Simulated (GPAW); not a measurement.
Computed results, one entry a study.

```cif
data_b12n
_symmetry_space_group_name_H-M 'P 1'
_symmetry_Int_Tables_number 1
_cell_length_a 9.0000
_cell_length_b 9.0000
_cell_length_c 18.8000
_cell_angle_alpha 90.000
_cell_angle_beta 90.000
_cell_angle_gamma 90.000
_cell_volume 1522.80
loop_
_atom_site_label
_atom_site_type_symbol
_atom_site_fract_x
_atom_site_fract_y
_atom_site_fract_z
_atom_site_occupancy
B1 B 0.50000 0.50000 0.04122 1
B2 B 0.50000 0.50000 0.12367 1
B3 B 0.50000 0.50000 0.20612 1
B4 B 0.50000 0.50000 0.28856 1
B5 B 0.50000 0.50000 0.37101 1
B6 B 0.50000 0.50000 0.45346 1
N7 N 0.61350 0.50000 0.50000 1
B8 B 0.50000 0.50000 0.54654 1
B9 B 0.50000 0.50000 0.62899 1
B10 B 0.50000 0.50000 0.71144 1
B11 B 0.50000 0.50000 0.79388 1
B12 B 0.50000 0.50000 0.87633 1
B13 B 0.50000 0.50000 0.95878 1
_calc_subject 'Ballistic transport through a B chain with an N atom bridging one bond, cheap and dear'
_calc_method 'GPAW LCAO, PAW setups; Landauer transmission from Green's functions with principal layers (ASE), zero bias (and 1 further level or step)'
_calc_program 'GPAW 26.7.0'
_calc_settings_of_one_run 'DZP basis, PBE, grid spacing 0.18 Å, smearing width 0.1 eV, energies (-2, 2, 0.05) eV, broadening 0.0001 eV, 1×1×4 SCF mesh, 18 k-points along the leads, period 6.2 Å, temperature 300 K, bias (0.1, 0.2, 0.5, 1, 1.5, 2) V'
_calc_cost '6 runs, 4.4 min in all on 1 thread of Intel Xeon 6975P-C (Granite Rapids), shared host (the runs of this entry)'
_calc_notes 'The geometry was built from estimated bond lengths and not relaxed, so the numbers describe this model structure. The run had no spin polarisation, so a magnetic state, which chains and small molecules with open shells often have, wasn’t tested. The currents use the zero-bias T(E) throughout, which holds only while the bias is small against the distance to the nearest feature.'
_calc_conductance '1.45 G₀'
_calc_transmission_at_the_fermi_level_mean_of_the_spins '1.46'
_calc_thermopower '1.66 μV/K'
```

[Logs are printed without paths, hosts, clocks, repeated set-up lines and the standing remarks that a program may print on its own settings, such as how far it seeks lower states.]

[Hosts, paths, dates, database ids (printed as entryN), source tags and the programs' standing remarks are cut or masked in the printed files.]
